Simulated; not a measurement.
Consider MoS2/Hf2CO2 (heterobilayer).

The cell holds 8 atoms: 1 Mo, 2 S, 1 C, 2 Hf and 2 O. Cell: a = 3.195 Å, b = 3.195 Å, c = 43.900 Å, α = 90.0°, β = 90.0°, γ = 120.0°. Regions: layer 1 (MoS2), 3 atoms (1 Mo and 2 S); layer 2 (Hf2CO2), 5 atoms (1 C, 2 Hf and 2 O). Vacuum lies along c.

```xyz
8
Lattice="3.1953 0.0000 0.0000 -1.5976 2.7672 0.0000 0.0000 0.0000 43.9000" Properties=species:S:1:pos:R:3
Mo    0.0000    1.8448   18.3071
S     1.5976    0.9224   19.8402
S     1.5976    0.9224   16.7706
C     1.5976    0.9224   24.8083
Hf    0.0000    1.8448   26.1782
Hf    0.0000    0.0000   23.4383
O     0.0000    0.0000   27.1294
O     0.0000    1.8448   22.4963
```

The structure was relaxed with PBEsol-D3(BJ). At the settings of the band run the largest force is still 0.08 eV/Å. The runs that relaxed it are not among those shown. Spin-orbit coupling is left out unless a run names it. PAW set soft_2, made with PBE.

Gaps computed with an electronic-structure code without a self-energy: PBEsol 0.80 eV and HSE06 1.61 eV.

Question: Estimate the G0W0@PBEsol gap with 6×6×1 mesh, 359 empty bands, screening to 55 eV, default PAW files.

About 1.45 eV: on its mesh the run moves the gap from 0.79 eV by +0.66 eV. Among the scalar-relativistic levels given, HSE06 is nearest (+0.16 eV). Bands and cutoff are finite, so the gap is not at the basis limit. The miss can reach some tenths of an eV and take either sign; the mesh is an error of its own. The mesh in the plane is coarse for a sheet; gap and any exciton binding can still move on denser ones. The many-body steps are scalar-relativistic: spin-orbit coupling is not in them.

Measured cost of this study's runs, whether or not they are used above (cutoff 420 eV), all on 4 threads of Arm Neoverse V1, shared host:

| run | level | formula | atoms | k-mesh | empty bands | screening cutoff | frequencies | runs | wall time |
| --- | --- | --- | --- | --- | --- | --- | --- | --- | --- |
| cell relaxation | PBEsol-D3(BJ) | MoS2; Hf2CO2; Hf2MoCS2O2 | 3 to 8 | 9×9×1 | – | – | – | 3 | 7.8 s to 1.8 min each |
| SCF and bands | PBEsol | MoS2; Hf2CO2; Hf2MoCS2O2 | 3 to 8 | 6×6×1 to 9×9×1 | – | – | – | 3 | 4.4 to 22 s each |
| G0W0 | PBEsol | MoS2; Hf2CO2; Hf2MoCS2O2 | 3 to 8 | 3×3×1 to 6×6×1 | 92 to 563 | 30 eV to 100 eV | contour deformation | 7 | 15 s to 5.9 min each |
| SCF and bands | HSE06 | MoS2; Hf2CO2; Hf2MoCS2O2 | 3 to 8 | 6×6×1 | – | – | – | 3 | 34 s to 2.9 min each |
| SCF and bands | PBEsol, spin-orbit | MoS2; Hf2CO2; Hf2MoCS2O2 | 3 to 8 | 6×6×1 to 9×9×1 | – | – | – | 3 | 16 s to 2.5 min each |
| SCF | PBEsol | Hf2MoCS2O2 | 8 | 12×12×1 | – | – | – | 1 | 19 s |

[Paths, hosts, dates, memory and timing lines, banners, echoed tables and standing remarks are left out of the program output.]

[Logs are printed without paths, hosts, clocks, repeated set-up lines and the standing remarks that a program may print on its own settings, such as how far it seeks lower states.]

[Runs of the session that timed out or met a known fault of the program may be left out.]

[Cells called generated may have been cut or substituted from an entry of the Crystallography Open Database or the Materials Project.]

[Hosts, paths, dates, database ids (printed as entryN), source tags and the programs' standing remarks are cut or masked in the printed files.]
